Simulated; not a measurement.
# A BP sheet with a F2 pair in every 14 sites: bands and core levels, part 5 of 6

Wanted: the XPS lines and the band structure of a BP sheet with a F2 pair in every 14 sites.

DFT, PBEsol, plane-wave PAW, default files, scalar-relativistic (the session's first sound run).

So far, gap on the k-mesh (eV): step 2 (the plain sheet) 0.868.

In doubt: the core-hole state may not be the lowest, which bears on core levels.

**5. Core holes**

XPS shifts tell sites apart. Each chosen atom gets a core hole in a self-consistent pass of its own.

File input.yaml:

```yaml
crystal:
  lattice:
    - [8.025, 2.7799415461, 0.0]
    - [-6.42, 5.5598830923, 0.0]
    - [0.0, 0.0, 17.3953647229]
  atoms:
    - { symbol: F_h, position: [0.0820594601, 0.8574313365, 0.6123230448], spin: 0.3 }
    - { symbol: P, position: [0.0956493787, 0.6194389976, 0.5032720449], spin: 0.3 }
    - { symbol: B, position: [0.9075223677, 0.3826976504, 0.502375199] }
    - { symbol: B, position: [0.3318664582, 0.6669157977, 0.4986558871] }
    - { symbol: P, position: [0.6672170445, 0.3334761206, 0.5012990085] }
    - { symbol: P, position: [0.9541926158, 0.1912534697, 0.4980489212] }
    - { symbol: P, position: [0.5251789593, 0.9070237114, 0.4985960868] }
    - { symbol: P_h, position: [0.3802078714, 0.4769767265, 0.4923973003] }
    - { symbol: B_h, position: [0.4808822543, 0.0990142054, 0.495424331] }
    - { symbol: P, position: [0.2342471254, 0.0420666867, 0.4792643101], spin: 0.3 }
    - { symbol: P_h, position: [0.8092766448, 0.7606597303, 0.5006450172], spin: 0.3 }
    - { symbol: B, position: [0.7613079308, 0.9509031307, 0.4990981294] }
    - { symbol: B_h, position: [0.0549435549, 0.8197188899, 0.5342665449], spin: 0.3 }
    - { symbol: B_h, position: [0.6204461746, 0.5260776967, 0.4975588059] }
    - { symbol: B, position: [0.1914380588, 0.2415252897, 0.4926246976] }
    - { symbol: F_h, position: [0.2001913245, -0.0057751418, 0.3895342861], spin: 0.3 }
magnetization:
  spin_polarized: true
kpoints:
  mp_grid: { grid: [6, 6, 1] }
scf:
  occupations: { method: fermi_dirac, width: 0.03 }
  n_extra_bands: 13
hamiltonian:
  xc: pbesol
  pseudopotentials: { kind: paw }
output:
  forces: true
  write_potential: true
  volumetric_format: []
  core_levels:
    shells: { F_h: "1s", B_h: "1s", P_h: "2p" }
    counted_from: conduction_bottom
efield:
  axis: 3
  dipole_correction: true
```

Command:

```sh
$ dft run input.yaml --threads 8 --pin off --max-ram 12288MiB --backend cpu --events-out ev --progress --plain --runs-dir out
```

Numbers of over 12 decimals in the logs are rounded to 6 here.

The log of the run:

```text
[...]
Crystal: 16 atoms, lattice volume = 1086.606 Å³
Basis set: ecut = 420 eV, 21257 PW (Γ), exchange–correlation on 120×120×240 points (8 copies of the dense FFT grid, shifted against one another)
Bands: 48, of which v1, the nominal top of the filled ones, is band 35 counted from 1 (34 counted from 0)
Symmetry: 1 space group operations
k-points: 20 of 36 (time reversal used)
[...]
Starting moments: Σ|m| = 1.8 μB on 6 of 16 sites
[...]
SCF iter   1: F=—  HF=-7855.455136 eV  |F-HF|=—  |Δ(HF+E_count)|=         —  Δρ=2.17e-2 (↑1.84e-2 ↓2.17e-2)  dr2=1.77e1  dr2_m=2.81e-1  M=0.003 μB ∫|m|=0.286 μB  β_m=0.30  ethr=3.10e-3  p=0.000 e·Å  D=1.84e-8 V/Å  ΔV_dip=-0.00 eV  dr2_dipole=1.23e-2  V_vac-E_F(+/−)=7.00/7.00 eV  ⟨swp⟩=10.1  Hψ=11764  notcnv=0  defer=24
[...]
SCF iter  17: F=-7849.557305 eV  HF=-7849.557305 eV  |F-HF|=3.64e-11  |Δ(HF+E_count)|=  2.52e-10  Δρ=8.47e-8 (↑7.28e-8 ↓8.47e-8)  dr2=1.30e-10  dr2_m=4.30e-11  M=-0.000 μB ∫|m|=0.000 μB  ethr=1.00e-12  p=-0.091 e·Å  D=-1.51e-2 V/Å  ΔV_dip=0.26 eV  dr2_dipole=1.13e-13  V_vac-E_F(+/−)=5.55/5.29 eV  ⟨swp⟩=6.2  Hψ=11158  notcnv=0
SCF 1 converged in 17 iterations: F = -7849.557305 eV  dr2 = 1.30e-10
[...]
── core hole 1/7: 1s of F_h 0 ──
── 1s of F_h 0: 681.587 eV over the cell without the hole, in 12 iterations ──
── core hole 2/7: 2p of P_h 7 ──
── 2p of P_h 7: 129.083 eV over the cell without the hole, in 16 iterations ──
── core hole 3/7: 1s of B_h 8 ──
── 1s of B_h 8: 186.028 eV over the cell without the hole, in 13 iterations ──
── core hole 4/7: 2p of P_h 10 ──
── 2p of P_h 10: 128.684 eV over the cell without the hole, in 12 iterations ──
── core hole 5/7: 1s of B_h 12 ──
── 1s of B_h 12: 187.743 eV over the cell without the hole, in 12 iterations ──
── core hole 6/7: 1s of B_h 13 ──
── 1s of B_h 13: 186.225 eV over the cell without the hole, in 13 iterations ──
── core hole 7/7: 1s of F_h 15 ──
── 1s of F_h 15: 682.173 eV over the cell without the hole, in 15 iterations ──
SCF converged after 17 iterations
Magnetization: -0.0000 μB (35.0000 up, 35.0000 down)
Absolute magnetization: 0.0000 μB (∫|ρ↑−ρ↓|, with the PAW one-centre terms)
[...]
Per-site moments (μB) at R_I (Å): [(8.16087445628147e-8, 0.572400), (-1.278591700506054e-7, 0.758724), (-8.892533105537365e-8, 0.758724), (-2.4954970733846334e-8, 0.758909), (7.451381581555121e-7, 0.752595), (5.828961161119506e-7, 0.759574), (6.715511943737274e-7, 0.762097), (3.322764108002064e-7, 0.756467), (-1.9107808228700266e-6, 0.752595), (2.2309978961931942e-7, 0.660978), (-1.930006733288254e-7, 0.754874), (-6.4078404108934e-7, 0.762097), (9.94812506979776e-8, 0.572400), (2.240265291260783e-7, 0.754874), (-9.212680224843117e-7, 0.756467), (-1.6305393017541648e-7, 0.660978)]
Free energy (F): -7849.557305 eV
[...]
Internal energy: -7849.557303 eV  (E = F + TS)
E sigma→0 (E₀):  -7849.557304 eV
Entropy (-TS):   -0.000002 eV (-0.000 meV/atom)
Fermi energy:    -3.047741 eV
Dipole field:    D = -0.015085 V/Å  (p = -0.090587 e·Å, saw-weighted, corrected)
Work function:   Φ+ = 5.5480 eV   Φ− = 5.2856 eV
[...]
--- Forces (eV/Å), atoms counted from 1 ---
  atom   1  F_h     0.00018816    -0.00971012     0.01698768
  atom   2  P       0.00619526     0.02704239     0.00368216
  atom   3  B      -0.00790427    -0.02820850    -0.00347694
  atom   4  B       0.00455065    -0.00716707    -0.00179260
  atom   5  P       0.04381430    -0.02583021     0.00780771
  atom   6  P       0.00701314     0.02789647     0.00501959
  atom   7  P       0.01613278     0.01412225     0.00588731
  atom   8  P_h    -0.01195977     0.00020763     0.00331523
  atom   9  B_h     0.00237986     0.00977574    -0.00576004
  atom  10  P       0.00409136    -0.02488782    -0.00749349
  atom  11  P_h     0.02862211    -0.01274918    -0.00361946
  atom  12  B      -0.04424432    -0.00168823    -0.00277196
  atom  13  B_h     0.00448545     0.02260250    -0.01068148
  atom  14  B_h    -0.03413455     0.00544249     0.00641913
  atom  15  B      -0.01998946    -0.00712030    -0.00756302
  atom  16  F_h     0.00076046     0.01027108    -0.00596132
  max |Σ_I F_I| component: 1.51e-6 eV/Å
--- Band table (eV; the first three rows and the last of 40) ---
  k-point 0 ↑: bands = [... 31 lower, -4.8431, -4.6144, -4.3185, -4.0641, -2.6564, -0.2233, -0.2039, -0.1635, ... 9 higher]
  k-point 1 ↑: bands = [... 31 lower, -4.7074, -4.5435, -4.4106, -3.9825, -2.6087, -0.8715, -0.6335, 0.2092, ... 9 higher]
  k-point 2 ↑: bands = [... 31 lower, -4.8421, -4.7306, -4.0715, -3.5811, -2.6472, -1.3642, -1.0514, -0.0739, ... 9 higher]
  k-point 19 ↓: bands = [... 31 lower, -5.0807, -4.9240, -3.9307, -3.5284, -2.3105, -1.4862, -1.0861, -0.6465, ... 9 higher]
--- Core levels from the conduction bottom, as differences alone (as output.core_levels.counted_from types it; a hole's nearest image at 8.5 Å) ---
  atom         alike  shell      binding/eV   shift/eV difference/eV images/eV   SCF
  F_h 0            1     1s               –     +0.000       681.587         –    12
  P_h 7            1     2p               –     +0.000       129.083         –    16
  B_h 8            1     1s               –     +0.000       186.028         –    13
  P_h 10           1     2p               –     -0.399       128.684         –    12
  B_h 12           1     1s               –     +1.714       187.743         –    12
  B_h 13           1     1s               –     +0.196       186.225         –    13
  F_h 15           1     1s               –     +0.586       682.173         –    15
  the dataset of F_h with a 1s hole: scattering error 0.016 eV (0.001 eV in the local channel); free atom: scalar-relativistic, large and small components
  the dataset of P_h with a 2p hole: scattering error 0.002 eV (0.000 eV in the local channel); free atom: scalar-relativistic, large and small components
  the two lines of P_h's 2p: 2p1/2 +0.581 eV and 2p3/2 -0.291 eV off its levels, 1 : 2 in strength
  the dataset of B_h with a 1s hole: scattering error 0.000 eV (0.000 eV in the local channel); free atom: scalar-relativistic, large and small components
  F_h 0 1s: seeded_moment_not_kept, stability_check_not_made
  P_h 7 2p: seeded_moment_not_kept, stability_check_not_made
  B_h 8 1s: stability_check_not_made
  P_h 10 2p: seeded_moment_not_kept, stability_check_not_made
  B_h 12 1s: seeded_moment_not_kept, stability_check_not_made
  B_h 13 1s: stability_check_not_made
  F_h 15 1s: stability_check_not_made
```

Wall time 6.8 min (8 threads of Arm Neoverse V2, shared host); peak memory 3.5 GiB.

Each level is the free energy with the hole less that without it. The electron stays in the lowest empty state, so these are excitation energies, not binding energies. The hole's nearest image is 8.5 Å away.

| atom | region | shell | level (eV) | shift (eV) | potential at nucleus, shift (V) | j lines (eV) | doubts |
| --- | --- | --- | --- | --- | --- | --- | --- |
| F1 | centre | 1s | 681.59 | -0.59 | -1.23 | - | seeded moment not kept, stability check not made |
| P8 | far | 2p | 129.08 | +0.40 | +0.30 | 129.66 / 128.79 | seeded moment not kept, stability check not made |
| B9 | next shell | 1s | 186.03 | -0.20 | -0.04 | - | stability check not made |
| P11 | centre | 2p | 128.68 | +0.00 | +0.00 | 129.27 / 128.39 | seeded moment not kept, stability check not made |
| B13 | centre | 1s | 187.74 | +1.52 | +0.88 | - | seeded moment not kept, stability check not made |
| B14 | next shell | 1s | 186.22 | +0.00 | +0.00 | - | stability check not made |
| F16 | centre | 1s | 682.17 | +0.00 | +0.00 | - | stability check not made |

Levels of p, d and f shells are means over their two j lines, weighted by degeneracy; the splitting comes from the atom's own solve. Shifts count from the last listed atom of each element. With the electron kept in the cell, its attraction to the hole differs by site and enters these shifts. A higher potential at the nucleus binds core electrons more tightly, so that column is a rough initial-state shift.

The F 1s lines of the listed atoms alone (other atoms of the cell aren't counted), as Gaussians 0.8 eV wide, no depth weighting. Intensity against F 1s level; read off at these points:

| F 1s level (eV) | intensity (%) |
| --- | --- |
| 680.10 | 0.00501 |
| 680.20 | 0.0174 |
| 680.30 | 0.0554 |
| 680.40 | 0.162 |
| 680.50 | 0.434 |
| 680.60 | 1.07 |
| 680.70 | 2.40 |
| 680.80 | 4.97 |
| 680.90 | 9.44 |
| 681.00 | 16.5 |
| 681.10 | 26.4 |
| 681.20 | 39.1 |
| 681.30 | 53.4 |
| 681.40 | 67.7 |
| 681.50 | 80.3 |
| 681.60 | 89.9 |
| 681.70 | 96.1 |
| 681.80 | 99.3 |
| 681.89 | 100.0 |
| 681.90 | 100.0 |
| 682.00 | 98.4 |
| 682.10 | 94.1 |
| 682.20 | 86.6 |
| 682.30 | 75.7 |
| 682.40 | 62.2 |
| 682.50 | 47.7 |
| 682.60 | 33.8 |
| 682.70 | 22.2 |
| 682.80 | 13.4 |
| 682.90 | 7.41 |
| 683.00 | 3.77 |
| 683.10 | 1.76 |
| 683.20 | 0.757 |
| 683.30 | 0.297 |
| 683.40 | 0.107 |
| 683.50 | 0.0355 |
| 683.60 | 0.0108 |

The intensity has structure finer than the step of the table below, so its rows give means over 0.2 eV, whole bins alone (the curve runs from 127 to 131 eV). Peaks (eV: height): 128.39: 99.9, 128.79: 100, 129.27: 50.1, 129.66: 50.0.

The P 2p lines of the listed atoms alone (other atoms of the cell aren't counted), as Gaussians 0.3 eV wide, no depth weighting. Table of intensity by P 2p level; means over each step:

P 2p level (eV), intensity (%) and a bar:
```
    127.8          0 
    128.0          2 #
    128.2         35 ############
    128.4         91 ##############################
    128.6         66 ######################
    128.8         91 ##############################
    129.0         38 ############
    129.2         42 ##############
    129.4         36 ############
    129.6         43 ##############
    129.8         28 #########
    130.0          3 #
    130.2          0 
    130.4          0
```

The B 1s lines of the listed atoms alone (other atoms of the cell aren't counted), as Gaussians 0.3 eV wide, no depth weighting. Intensity against B 1s level; read off at these points:

B 1s level (eV), intensity (%) and a bar:
```
   185.40          0 
   185.60          0 
   185.80         14 ####
   186.00         80 ########################
   186.13        100 ##############################
   186.20         93 ############################
   186.40         27 ########
   186.60          1 
   186.80          0 
   187.00          0 
   187.20          0 
   187.40          2 #
   187.60         36 ###########
   187.74         67 ####################
   187.80         61 ##################
   188.00          9 ###
   188.20          0 
   188.40          0
```

No moment survives the cycle: this start ends non-magnetic.

(Part 5 of 6 ends here.)

[Logs are printed without paths, hosts, clocks, repeated set-up lines and the standing remarks that a program may print on its own settings, such as how far it seeks lower states.]

[Hosts, paths, dates, database ids (printed as entryN), source tags and the programs' standing remarks are cut or masked in the printed files.]

[Maps of the electrostatic potential energy from the program leave out the sawtooth potential of an applied field or a dipole correction, so their vacuum need not be flat; work functions include it.]
